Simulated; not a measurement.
# Ta2NS2 MXene bilayer, AA: dipole of the cell against applied field, fitted and tested on a withheld row

System: Ta2NS2 MXene bilayer, AA, 4 S, 4 Ta and 2 N in the cell. Cell as run: a = 3.281, b = 3.281, c = 31.794 Å, angles 90.0, 90.0, 120.0°, 10 atoms. From the study “Ta2NS2 MXene bilayer (AA) in a perpendicular field”.

Method: plane-wave DFT, PBE-D3(BJ), built-in PAW; response to a field along the normal, atoms held. The program's warnings: xc potential rough in thin density. There is no gap over 0.03 eV, with or without the field. The first relaxation ran with spin and lost its moment, and the later runs have none; other magnetic states were not tried. Spin-orbit coupling is left out, which matters for the bands of elements this heavy.

Computed values, one withheld:

```tsv
applied field (V/Å)	dipole of the cell (e·Å)
-0.3	-0.2419
-0.1	-0.0806
0	0.0000
0.1	?
0.5	0.4032
```

Choose a law, fit it, and give the withheld dipole of the cell (applied field = 0.1 V/Å).

**Law.** In a weak field the induced dipole is proportional to the field, so the points should lie on a straight line whose intercept is the permanent dipole. In symbols, p = c0 + c1 F, with dipole of the cell in e·Å.

**Fit.** Least squares on 4 rows: the means are 0.025 for F and 0.020175 for the value; the sums about the means are Sxx = 0.3475 and Sxy = 0.280212. So c1 = Sxy/Sxx = 0.806367 and c0 = 0.020175 − c1 × 0.025 = 1.5827e-5.

```tsv
applied field (V/Å)	computed	fit	computed − fit
-0.3	-0.2419	-0.24189	-0.00001
-0.1	-0.0806	-0.08062	0.00002
0	0.0000	0.00002	-0.00002
0.5	0.4032	0.40320	0.00000
```

The slope, 0.806 e Å²/V, is the response of the cell; times 14.40 eV Å it is a polarisability volume α of 11.6 Å³. Over the cell's area of 9.325 Å², 4πα/A = 15.6 Å, which in a slab model is d (1 − 1/ε).

**Prediction.** At applied field = 0.1 V/Å the law predicts 0.08065 e·Å. The computed value is 0.0806 e·Å, within one unit of its last digit of the prediction. The row lies between fitted rows, so this is an interpolation. The miss is of the size of the rounding of the printed values.

Measured cost of this study's runs, whether or not they are used above (PBE-D3(BJ), Ta2S2N, 10 atoms, k-mesh 18×18×1, cutoff 420 eV), all on 4 threads of Intel Xeon Platinum 8559C (Emerald Rapids), shared host:

| run | runs | wall time |
| --- | --- | --- |
| SCF, bands and DOS | 2 | 42 to 43 s each |
| SCF and bands | 3 | 17 to 19 s each |

[Logs are printed without paths, hosts, clocks, repeated set-up lines and the standing remarks that a program may print on its own settings, such as how far it seeks lower states.]

[Hosts, paths, dates, database ids (printed as entryN), source tags and the programs' standing remarks are cut or masked in the printed files.]

[Maps of the electrostatic potential energy from the program leave out the sawtooth potential of an applied field or a dipole correction, so their vacuum need not be flat; planar profiles and work functions include it.]
